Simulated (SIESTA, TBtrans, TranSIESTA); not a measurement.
# BN in line between two W chains (relaxed at zero bias, lead layers held): electron transport, part 5 of 6

Aim: the current through BN in line between two W chains (relaxed at zero bias, lead layers held) as the bias grows, with the potential solved under bias. The current runs along the third cell vector; the first and last atoms are layers of the leads.

SIESTA 5.4.2, TranSIESTA 5.4.2 and TBtrans 5.4.2; PBE, numerical atomic orbitals (SZP), PseudoDojo norm-conserving files converted to PSML; Green functions with half-infinite leads (the session's first sound run).

So far, transmission at the Fermi level: step 5 (T(E) at 0 V, case first run) 0.579; step 7 (bias -0.3 V) 0.593. Also open channels of the lead: step 5 6.00.

## Step 9: Transmission and current under bias, bias -0.6 V

This step: PBE, numerical atomic orbitals (SZP), PseudoDojo norm-conserving files converted to PSML; open system by non-equilibrium Green functions (TBtrans 5.4.2).

File TBT.fdf:

```
TS.Voltage -0.6 eV
%block TBT.k
  1 0 0 0.0
  0 1 0 0.0
  0 0 1 0.0
%endblock TBT.k
%block TBT.Contour.line
  from -2.0125 eV to 2.0125 eV
  delta 0.025 eV
  method mid-rule
%endblock TBT.Contour.line
TBT.T.Bulk true
TBT.DOS.Gf true
TBT.T.Eig 3
TBT.Elecs.Eta 0.0001 eV
TBT.DOS.A true
TBT.Current.Orb true
%include DEV.fdf
```

On the command line:

```
$ OMP_NUM_THREADS=1 mpirun -n 4 tbtrans TBT.fdf > main.tbt-0.6.out
```

The log of the run:

```text
[set-up: chosen lines alone; mixer, timer, moment and ruler lines and repeats of a warning are left out throughout]
                           *  WELCOME TO TBtrans  *
reinit: Reading from file TBT.fdf
reinit: System Label: DEV
tbt: Number of transport k-points = 1
tbt: Electronic temperature (reference)             =  300.0000 K
tbt: Voltage                                        =   -0.6000 Volts
tbt:           >> Electrodes <<
tbt: >> Left
tbt:   Chemical shift                               =   -0.300000 eV
tbt:   Electronic temperature                       =  300.000000 K
[...]
tbt:   Electronic temperature                       =  300.000000 K
tbt:   Electrode self-energy imaginary Eta          =  0.1000E-03 eV
ts:              >> TBtrans contour <<
 Left principal cell is perfect!
 Right principal cell is perfect!
Region (6): [A]-device
  [ 5 -- 10 ]
  [ 1 -- 4 ]
  [ 5 -- 8 ]
  [ 11 -- 14 ]
  [ 7 -- 10 ]
Region (2): [TRI] device region
tbt: [memory] sum of electrode and sparse: 648.602 kB
tbt: Estimated file size of DEV.TBT.nc: 2.617 MB
[...]
Currents (ensure entire Fermi function window):
Left -> Right, V [V] / I [A]: -.600000     V / -.142122E-04 A
Left -> Right, V [V] / P [W]: -.600000     V / -.447406E-05 W
```

Elapsed: 1.4 s, on 4 MPI ranks of Arm Neoverse V1, shared host; peak memory 0.19 GiB.

One spin; bias -0.6 V. Table of transmission by energy, zero at the mean Fermi level:

energy (eV), transmission and a bar:
```
   -2.000       0.50 #############
   -1.800       0.52 ##############
   -1.600       0.49 #############
   -1.400       0.46 ############
   -1.200       0.45 ############
   -1.000       0.45 ############
   -0.800       0.46 #############
   -0.600       0.49 #############
   -0.400       0.52 ##############
   -0.200       0.56 ###############
    0.000       0.61 #################
    0.200       0.67 ###################
    0.400       0.74 #####################
    0.600       0.82 #######################
    0.800       0.90 ##########################
    1.000       0.98 ############################
    1.200       1.03 ##############################
    1.275       1.04 ##############################
    1.400       1.00 #############################
    1.600       0.05 
    1.800       0.05 
    2.000       0.06
```

The current is -28.4 μA for both spins, so I/V is 0.611 G0. TBtrans prints one spin, half of that. By hand: Landauer's sum over the window from -0.3 to 0.3 eV: T at five even points is 0.535, 0.568, 0.607, 0.652, 0.703, Simpson's rule gives a mean of 0.611, and I ≈ 77.48 µS × 0.611 × -0.6 V = -28.4 μA, with sharp Fermi edges.

## Step 10: The open system under bias, bias -0.9 V

This step: PBE, numerical atomic orbitals (SZP), PseudoDojo norm-conserving files converted to PSML; open system by non-equilibrium Green functions (TranSIESTA 5.4.2).

The bias moves on to -0.9 V from the last converged density.

File DEV.fdf:

```
SystemLabel DEV
NumberOfAtoms 14
NumberOfSpecies 3
%block ChemicalSpeciesLabel
  1 74 W
  2 5 B
  3 7 N
%endblock ChemicalSpeciesLabel
LatticeConstant 1.0 Ang
%block LatticeVectors
  9.000000 0.000000 0.000000
  0.000000 9.000000 0.000000
  0.000000 0.000000 29.625000
%endblock LatticeVectors
AtomicCoordinatesFormat Ang
%block AtomicCoordinatesAndAtomicSpecies
  4.500000 4.500000 1.125000 1
  4.500000 4.500000 3.375000 1
  4.500000 4.500000 5.625000 1
  4.500000 4.500000 7.875000 1
  4.500000 4.500000 10.165187 1
  4.500000 4.500000 12.242189 1
  4.500000 4.500000 14.250612 2
  4.500000 4.500000 15.528091 3
  4.500000 4.500000 17.381897 1
  4.500000 4.500000 19.482491 1
  4.500000 4.500000 21.750000 1
  4.500000 4.500000 24.000000 1
  4.500000 4.500000 26.250000 1
  4.500000 4.500000 28.500000 1
%endblock AtomicCoordinatesAndAtomicSpecies
XC.Functional GGA
XC.Authors PBE
PAO.BasisSize SZP
PAO.EnergyShift 0.01 Ry
PAO.SplitNorm 0.15
Mesh.Cutoff 300 Ry
ElectronicTemperature 300 K
Spin non-polarized
MaxSCFIterations 120
SCF.MustConverge true
SCF.DM.Tolerance 0.002
SCF.H.Tolerance 0.03 eV
TS.SCF.DM.Tolerance 0.0001
TS.SCF.H.Tolerance 3.675e-04 Ry
SCF.Mixer.Method Pulay
SCF.Mixer.Weight 0.1
SCF.Mixer.History 4
WriteMullikenPop 1
%block kgrid.MonkhorstPack
  1 0 0 0.0
  0 1 0 0.0
  0 0 6 0.0
%endblock kgrid.MonkhorstPack
%block TS.Elecs
  Left
  Right
%endblock TS.Elecs
%block TS.Elec.Left
  HS ELEC.TSHS
  chemical-potential Left
  semi-inf-direction -A3
  electrode-position 1
  bulk true
  Eta 0.0001 eV
  Out-of-core true
  tbt.Out-of-core false
%endblock TS.Elec.Left
%block TS.Elec.Right
  HS ELEC.TSHS
  chemical-potential Right
  semi-inf-direction +A3
  electrode-position end -1
  bulk true
  Eta 0.0001 eV
  Out-of-core true
  tbt.Out-of-core false
%endblock TS.Elec.Right
%block TS.ChemPots
  Left
  Right
%endblock TS.ChemPots
%block TS.ChemPot.Left
  mu V/2
  contour.eq
    begin
      C-Left
      T-Left
    end
%endblock TS.ChemPot.Left
%block TS.Contour.C-Left
  part circle
  from -100.0 eV + V/2 to -10 kT + V/2
  points 40
  method g-legendre
%endblock TS.Contour.C-Left
%block TS.Contour.T-Left
  part tail
  from prev to inf
  points 10
  method g-fermi
%endblock TS.Contour.T-Left
%block TS.ChemPot.Right
  mu -V/2
  contour.eq
    begin
      C-Right
      T-Right
    end
%endblock TS.ChemPot.Right
%block TS.Contour.C-Right
  part circle
  from -100.0 eV - V/2 to -10 kT - V/2
  points 40
  method g-legendre
%endblock TS.Contour.C-Right
%block TS.Contour.T-Right
  part tail
  from prev to inf
  points 10
  method g-fermi
%endblock TS.Contour.T-Right
TS.Elecs.Neglect.Principal true
TS.Contours.Eq.Pole 2.5 eV
%block TS.Contours.nEq
  neq
%endblock TS.Contours.nEq
%block TS.Contour.nEq.neq
  part line
  from -|V|/2 - 5 kT to |V|/2 + 5 kT
  delta 0.02 eV
  method mid-rule
%endblock TS.Contour.nEq.neq
SaveElectrostaticPotential true
DM.UseSaveDM true
SolutionMethod transiesta
TS.Voltage -0.9 eV
TS.SCF.dQ.Converge false
TS.Contours.nEq.Eta 0.005 eV
```

On the command line:

```
$ OMP_NUM_THREADS=1 mpirun -n 4 siesta DEV.fdf > main.scf-0.9.out
```

The log of the run:

```text
[...]
initatomlists: Number of atoms, orbitals, and projectors:     14   174   400
siesta: k-grid: Number of k-points = 4
ts: Voltage                                         =   -0.9000 Volts
Attempting to read DM, EDM from TSDE file... Succeeded...
InitMesh: MESH = 96 x 96 x 320 = 2949120
[...]
iscf     Eharris(eV)        E_KS(eV)     FreeEng(eV)     dDmax    Ef(eV) dHmax(eV)
[...]
ts-scf:   11   -32301.021548   -32301.032040   -32301.032040  0.000243 -2.963499  0.010353
ts-q:    63.264    54.872     0.807    54.856     0.958  0.789E-02
[...]
ts-q:    63.264    54.872     0.807    54.856     0.958  0.747E-02
ts-scf:   14   -32301.029991   -32301.030986   -32301.030986  0.000070 -2.963499  0.002468
[...]
SCF Convergence by DM+H criterion
max |DM_out - DM_in|         :     0.0000698655
max |H_out - H_in|      (eV) :     0.0024677316
     Q(TS) - Q(dev)          :     0.0074692226
SCF cycle converged after 14 iterations
Total charge                  [Q]  :    176.00747
Excess charge                [dQ]  :  7.46922E-03
siesta:         Total =  -25026.689878
siesta:         Fermi =      -2.963499
dhscf: Vacuum level (max, mean) =    0.716623    0.028008 eV
Job completed
```

The job ended after 14 s (4 MPI ranks; peak memory 1 GiB).

Electrostatic, mean over the points within 1.5 Å of the atoms' projections. Table of potential energy less that at 0 V, bias -0.9 V by z:

| z (Å) | potential energy less that at 0 V, bias -0.9 V (eV) |
| --- | --- |
| 0 | -0.450 |
| 1 | -0.442 |
| 2 | -0.433 |
| 3 | -0.426 |
| 4 | -0.418 |
| 5 | -0.413 |
| 6 | -0.412 |
| 7 | -0.422 |
| 8 | -0.447 |
| 9 | -0.462 |
| 10 | -0.435 |
| 11 | -0.335 |
| 12 | -0.459 |
| 13 | -0.331 |
| 14 | -0.0745 |
| 15 | 0.0731 |
| 16 | 0.123 |
| 17 | 0.415 |
| 18 | 0.430 |
| 19 | 0.375 |
| 20 | 0.422 |
| 21 | 0.450 |
| 22 | 0.442 |
| 23 | 0.423 |
| 24 | 0.418 |
| 25 | 0.420 |
| 26 | 0.426 |
| 27 | 0.432 |
| 28 | 0.440 |
| 29 | 0.448 |

The open region is not held to a fixed charge; it ends 0.0075 electron over neutrality, which is small.

## Step 11: The series together

The series side by side:

| bias (V) | excess charge of the open region (e) |
| --- | --- |
| -0.9 | 0.00747 |
| -0.6 | 0.00628 |
| -0.3 | 0.00562 |

The runs together. Potential energy less that at 0 V against z:

| z (Å) | -0.9 (eV) | -0.6 (eV) | -0.3 (eV) |
| --- | --- | --- | --- |
| 0 | -0.450 | -0.300 | -0.150 |
| 1 | -0.442 | -0.295 | -0.147 |
| 2 | -0.433 | -0.289 | -0.145 |
| 3 | -0.426 | -0.284 | -0.142 |
| 4 | -0.418 | -0.279 | -0.140 |
| 5 | -0.413 | -0.276 | -0.138 |
| 6 | -0.412 | -0.275 | -0.138 |
| 7 | -0.422 | -0.282 | -0.141 |
| 8 | -0.447 | -0.297 | -0.149 |
| 9 | -0.462 | -0.307 | -0.153 |
| 10 | -0.435 | -0.289 | -0.144 |
| 11 | -0.335 | -0.223 | -0.112 |
| 12 | -0.459 | -0.304 | -0.151 |
| 13 | -0.331 | -0.223 | -0.113 |
| 14 | -0.0745 | -0.0533 | -0.0283 |
| 15 | 0.0731 | 0.0485 | 0.0248 |
| 16 | 0.123 | 0.0801 | 0.0396 |
| 17 | 0.415 | 0.275 | 0.138 |
| 18 | 0.430 | 0.287 | 0.145 |
| 19 | 0.375 | 0.250 | 0.127 |
| 20 | 0.422 | 0.281 | 0.142 |
| 21 | 0.450 | 0.300 | 0.151 |
| 22 | 0.442 | 0.295 | 0.148 |
| 23 | 0.423 | 0.281 | 0.141 |
| 24 | 0.418 | 0.279 | 0.140 |
| 25 | 0.420 | 0.280 | 0.140 |
| 26 | 0.426 | 0.284 | 0.142 |
| 27 | 0.432 | 0.288 | 0.144 |
| 28 | 0.440 | 0.293 | 0.147 |
| 29 | 0.448 | 0.298 | 0.149 |

## Step 12: Transmission and current under bias, bias -0.9 V

This step: PBE, numerical atomic orbitals (SZP), PseudoDojo norm-conserving files converted to PSML; open system by non-equilibrium Green functions (TBtrans 5.4.2).

TBT.fdf, as its differences from that of step 9:

```diff
@@ -1,2 +1,2 @@
-TS.Voltage -0.6 eV
+TS.Voltage -0.9 eV
 %block TBT.k
```

On the command line:

```
$ OMP_NUM_THREADS=1 mpirun -n 4 tbtrans TBT.fdf > main.tbt-0.9.out
```

The log of the run:

```text
[set-up: chosen lines alone; mixer, timer, moment and ruler lines and repeats of a warning are left out throughout]
                           *  WELCOME TO TBtrans  *
reinit: Reading from file TBT.fdf
reinit: System Label: DEV
tbt: Number of transport k-points = 1
tbt: Electronic temperature (reference)             =  300.0000 K
tbt: Voltage                                        =   -0.9000 Volts
tbt:           >> Electrodes <<
tbt: >> Left
tbt:   Chemical shift                               =   -0.450000 eV
tbt:   Electronic temperature                       =  300.000000 K
[...]
tbt:   Electronic temperature                       =  300.000000 K
tbt:   Electrode self-energy imaginary Eta          =  0.1000E-03 eV
ts:              >> TBtrans contour <<
 Left principal cell is perfect!
 Right principal cell is perfect!
Region (6): [A]-device
  [ 5 -- 10 ]
  [ 1 -- 4 ]
  [ 5 -- 8 ]
  [ 11 -- 14 ]
  [ 7 -- 10 ]
Region (2): [TRI] device region
tbt: [memory] sum of electrode and sparse: 648.602 kB
tbt: Estimated file size of DEV.TBT.nc: 2.617 MB
[...]
Currents (ensure entire Fermi function window):
Left -> Right, V [V] / I [A]: -.900000     V / -.219170E-04 A
Left -> Right, V [V] / P [W]: -.900000     V / -.105374E-04 W
```

Run time: 1.4 s. Hardware: 4 MPI ranks; peak memory 0.2 GiB.

One spin; bias -0.9 V. The transmission by energy, zero at the mean Fermi level:

| energy (eV) | transmission |
| --- | --- |
| -2.000 | 0.515 |
| -1.800 | 0.472 |
| -1.600 | 0.517 |
| -1.400 | 0.481 |
| -1.200 | 0.466 |
| -1.000 | 0.466 |
| -0.800 | 0.477 |
| -0.600 | 0.498 |
| -0.400 | 0.528 |
| -0.200 | 0.569 |
| 0.000 | 0.620 |
| 0.200 | 0.681 |
| 0.400 | 0.750 |
| 0.600 | 0.824 |
| 0.800 | 0.895 |
| 1.000 | 0.947 |
| 1.100 | 0.956 |
| 1.200 | 0.939 |
| 1.400 | 0.417 |
| 1.600 | 0.0529 |
| 1.800 | 0.0544 |
| 2.000 | 0.0555 |

The current is -43.8 μA for both spins, so I/V is 0.629 G0. TBtrans prints one spin, half of that.

## Step 13: Comparing the runs

The runs compared:

| bias (V) | current (A, both spins) |
| --- | --- |
| -0.9 | -4.38e-5 |
| -0.6 | -2.84e-5 |
| -0.3 | -1.38e-5 |

The runs together. Table of transmission by energy, zero at the mean Fermi level:

| energy (eV) | -0.9 | -0.6 | -0.3 |
| --- | --- | --- | --- |
| -2.000 | 0.515 | 0.496 | 0.507 |
| -1.900 | 0.493 | 0.471 | 0.535 |
| -1.800 | 0.472 | 0.523 | 0.514 |
| -1.700 | 0.488 | 0.512 | 0.491 |
| -1.600 | 0.517 | 0.491 | 0.472 |
| -1.500 | 0.496 | 0.474 | 0.458 |
| -1.400 | 0.481 | 0.463 | 0.449 |
| -1.300 | 0.471 | 0.456 | 0.443 |
| -1.200 | 0.466 | 0.452 | 0.440 |
| -1.100 | 0.465 | 0.452 | 0.440 |
| -1.000 | 0.466 | 0.453 | 0.442 |
| -0.900 | 0.470 | 0.458 | 0.446 |
| -0.800 | 0.477 | 0.465 | 0.453 |
| -0.700 | 0.486 | 0.474 | 0.462 |
| -0.600 | 0.498 | 0.485 | 0.473 |
| -0.500 | 0.512 | 0.499 | 0.487 |
| -0.400 | 0.528 | 0.516 | 0.503 |
| -0.300 | 0.547 | 0.535 | 0.522 |
| -0.200 | 0.569 | 0.556 | 0.543 |
| -0.100 | 0.594 | 0.580 | 0.567 |
| 0.000 | 0.620 | 0.607 | 0.593 |
| 0.100 | 0.649 | 0.637 | 0.623 |
| 0.200 | 0.681 | 0.669 | 0.655 |
| 0.300 | 0.715 | 0.703 | 0.690 |
| 0.400 | 0.750 | 0.741 | 0.728 |
| 0.500 | 0.787 | 0.780 | 0.769 |
| 0.600 | 0.824 | 0.820 | 0.811 |
| 0.700 | 0.861 | 0.862 | 0.856 |
| 0.800 | 0.895 | 0.903 | 0.901 |
| 0.900 | 0.925 | 0.943 | 0.947 |
| 1.000 | 0.947 | 0.980 | 0.991 |
| 1.100 | 0.956 | 1.01 | 1.03 |
| 1.200 | 0.939 | 1.03 | 1.07 |
| 1.275 | 0.887 | 1.04 | 1.09 |
| 1.300 | 0.854 | 1.04 | 1.10 |
| 1.400 | 0.417 | 1.00 | 1.11 |
| 1.425 | 0.0519 | 0.978 | 1.12 |
| 1.500 | 0.0519 | 0.832 | 1.10 |
| 1.600 | 0.0529 | 0.0531 | 1.02 |
| 1.700 | 0.0539 | 0.0539 | 0.520 |
| 1.800 | 0.0544 | 0.0549 | 0.0549 |
| 1.900 | 0.0550 | 0.0554 | 0.0560 |
| 2.000 | 0.0555 | 0.0559 | 0.0570 |

## Step 14: Current against voltage, case first run

This step: PBE, numerical atomic orbitals (SZP), PseudoDojo norm-conserving files converted to PSML; open system by non-equilibrium Green functions (SIESTA post-processed).

The currents of all voltages are gathered, beside the estimate that a fixed zero-bias T(E) would give.

Current through one cell, both spins against bias:

| bias (V) | self-consistent (μA) | from the zero-bias transmission (μA) |
| --- | --- | --- |
| 0.000 | 0 | 0 |
| -0.300 | -13.8 | -13.5 |
| -0.600 | -28.4 | -27.1 |
| -0.900 | -43.8 | -41.1 |

(Part 5 of 6 ends here.)

[Logs are printed without paths, hosts, clocks, repeated set-up lines and the standing remarks that a program may print on its own settings, such as how far it seeks lower states.]

[Hosts, paths, dates, database ids (printed as entryN), source tags and the programs' standing remarks are cut or masked in the printed files.]

[The hand estimate by Mott's formula is printed only where it lies within 25 % of the full integral.]
